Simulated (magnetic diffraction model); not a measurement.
## Which magnetic order? Dy2Ti2CuO8

Space group P-4m2 (no. 115), a = 3.6450 Å, c = 12.1170 Å.

```csv
site,atom,x,y,z
2g,Dy,1/2,0,0.6181
1b,Cu,1/2,1/2,0
2g,Ti,1/2,0,0.1955
2e,O,0,0,0.2434
2f,O,1/2,1/2,0.7674
2g,O,1/2,0,0.4250
2g,O,1/2,0,0.0424
```

This is a made-up structure (elements placed in a structure type, unrelaxed), so the numbers test the method and describe no known phase.

Only Dy and Cu are taken to order (form factors of Dy3+ and Cu2+); orders and moment sizes are assumed, and not adapted to the symmetry. Radiation: neutrons of λ = 2.41 Å (absorption by Dy left out), 3° to 80°; isotropic B of 0.55 Å² (Dy), 0.7 Å² (Cu), 0.67 Å² (Ti) and 0.89 Å² (O). The intensities are simulated: I ∝ L Σ (|F_N|² + |F_M⊥|²) for unpolarised neutrons, with F_M = 2.695 fm/μB × Σ f(s) S exp(2πi Q·r) exp(−B s²) at Q = H ± k (one set where k and −k are equivalent), only the part normal to Q counting and L = 1/(sin²θ cos θ). For collinear order S is the moment m, which repeats by lattice and centring translations R with the sign exp(−2πi k·R). Form factors are spin-only for 3d ions and dipole or tabulated for f ions, scattering lengths are Sears's of 1992, and absorption is left out. A label names one of the reflections at its angle. The strongest nuclear line in the range is 100, and lines under 0.2 are left out.

Above the ordering temperature:

```tsv
2θ (°)	index	I
11.41	(0 0 1)	60.6
22.95	(0 0 2)	5.2
34.72	(0 0 3)	30.1
38.61	(1 0 0)	2.4
40.39	(1 0 1)	37.6
45.39	(1 0 2)	43.4
52.89	(1 0 3)	1.9
55.75	(1 1 0)	7.7
57.11	(1 1 1)	51.1
59.63	(0 0 5)	21.9
61.07	(1 1 2)	56.4
62.29	(1 0 4)	6.3
67.37	(1 1 3)	27.8
73.27	(0 0 6)	8.6
73.33	(1 0 5)	43.4
75.74	(1 1 4)	100.0
```

Below it (cell unchanged):

```csv
2θ (°),I
11.41,221.6
22.95,6.8
34.72,45.0
38.61,2.4
40.39,62.3
45.39,91.9
46.88,16.0
52.89,27.1
55.75,18.9
57.11,65.8
59.63,30.1
61.07,56.4
62.29,7.3
67.37,34.4
73.27,8.9
73.33,50.0
75.74,118.5
```

**Question.** Find the propagation vector, then choose among these models:
A. collinear moments along [100], 7.5 μB on Dy and 0.76 μB on Cu; signs + at (1/2, 0, 0.6181), − at (0, 1/2, 0.3819), + at (1/2, 1/2, 0)
B. collinear moments along [100], 7.5 μB on Dy and 0.76 μB on Cu; signs + at (1/2, 0, 0.6181), + at (0, 1/2, 0.3819), + at (1/2, 1/2, 0)
C. collinear moments along [111], 7.5 μB on Dy and 0.76 μB on Cu; signs + at (1/2, 0, 0.6181), − at (0, 1/2, 0.3819), + at (1/2, 1/2, 0)
D. collinear moments along [111], 7.5 μB on Dy and 0.76 μB on Cu; signs + at (1/2, 0, 0.6181), + at (0, 1/2, 0.3819), + at (1/2, 1/2, 0)

No line moves, and magnetic intensity falls on nuclear lines such as the one at 11.41°, so the magnetic cell equals the chemical primitive cell: k = 0.

Magnetic intensity, observed (below minus above) and for each model:

| 2θ (°) | index | observed | A | B | C | D |
| --- | --- | --- | --- | --- | --- | --- |
| 11.41 | (0 0 1) | 160.9 | 156.7 | 160.9 | 24.0 | 24.7 |
| 22.95 | (0 0 2) | 1.5 | 81.8 | 1.5 | 12.5 | 0.2 |
| 38.61 | (1 0 0) | 0.1 | 24.9 | 0.1 | 50.8 | 0.1 |
| 40.39 | (1 0 1) | 24.7 | 32.6 | 24.7 | 46.7 | 39.2 |
| 45.39 | (1 0 2) | 48.5 | 0.2 | 48.5 | 0.5 | 55.1 |
| 55.75 | (1 1 0) | 11.1 | <0.2 | 11.1 | <0.2 | 20.6 |
| 61.07 | (1 1 2) | <0.2 | 22.9 | <0.2 | 31.9 | 0.1 |
| 62.29 | (1 0 4) | 1.0 | 30.2 | 1.0 | 17.3 | 0.6 |

Model B matches.

The structure used: k = (0 0 0), collinear moments along [100], 7.5 μB on Dy and 0.76 μB on Cu; signs + at (1/2, 0, 0.6181), + at (0, 1/2, 0.3819), + at (1/2, 1/2, 0).

[Logs are printed without paths, hosts, clocks, repeated set-up lines and the standing remarks that a program may print on its own settings, such as how far it seeks lower states.]
